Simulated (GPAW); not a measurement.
Computed results, one entry a study.

```json
{"subject": "The basis that the transmission of a Re chain with a Cl atom on top of one atom needs", "lattice_ang": [[9.0, 0.0, 0.0], [0.0, 9.0, 0.0], [0.0, 0.0, 33.75]], "atoms": [["Re", 0.5, 0.5, 0.0333], ["Re", 0.5, 0.5, 0.1], ["Re", 0.5, 0.5, 0.1667], ["Re", 0.5, 0.5, 0.2333], ["Re", 0.5, 0.5, 0.3], ["Re", 0.5, 0.5, 0.3667], ["Re", 0.5, 0.5, 0.4333], ["Re", 0.5, 0.5, 0.5], ["Cl", 0.7091, 0.5, 0.5], ["Re", 0.5, 0.5, 0.5667], ["Re", 0.5, 0.5, 0.6333], ["Re", 0.5, 0.5, 0.7], ["Re", 0.5, 0.5, 0.7667], ["Re", 0.5, 0.5, 0.8333], ["Re", 0.5, 0.5, 0.9], ["Re", 0.5, 0.5, 0.9667]], "method": "GPAW LCAO, PAW setups; Landauer transmission from Green's functions with principal layers (ASE), zero bias (and 1 further level or step)", "program": "GPAW 26.7.0", "settings_of_one_run": "DZP basis, PBE, grid spacing 0.2 Å, smearing width 0.1 eV, energies (-2, 2, 0.05) eV, broadening 0.0001 eV, 1×1×3 SCF mesh, 10 k-points along the leads, period 11.25 Å, temperature 300 K, bias (0.1, 0.2, 0.5, 1, 1.5, 2) V", "cost": "6 runs, 18 min in all on 1 thread of Arm Neoverse N1, shared host (the runs of this entry)", "notes": "This run has no spin polarisation, although Re can carry a moment. The geometry was built from estimated bond lengths and not relaxed, so the numbers describe this model structure. The run had no spin polarisation, so a magnetic state, which chains and small molecules with open shells often have, wasn’t tested. Spin-orbit coupling is left out, which matters for the heavy atoms here. The currents use the zero-bias T(E) throughout, which holds only while the bias is small against the distance to the nearest feature.", "results": {"conductance": "4.73 G₀", "transmission_at_the_fermi_level_mean_of_the_spins": "4.74", "thermopower": "about 0 (under 1.5 μV/K)"}}
```

[Logs are printed without paths, hosts, clocks, repeated set-up lines and the standing remarks that a program may print on its own settings, such as how far it seeks lower states.]

[Hosts, paths, dates, database ids (printed as entryN), source tags and the programs' standing remarks are cut or masked in the printed files.]
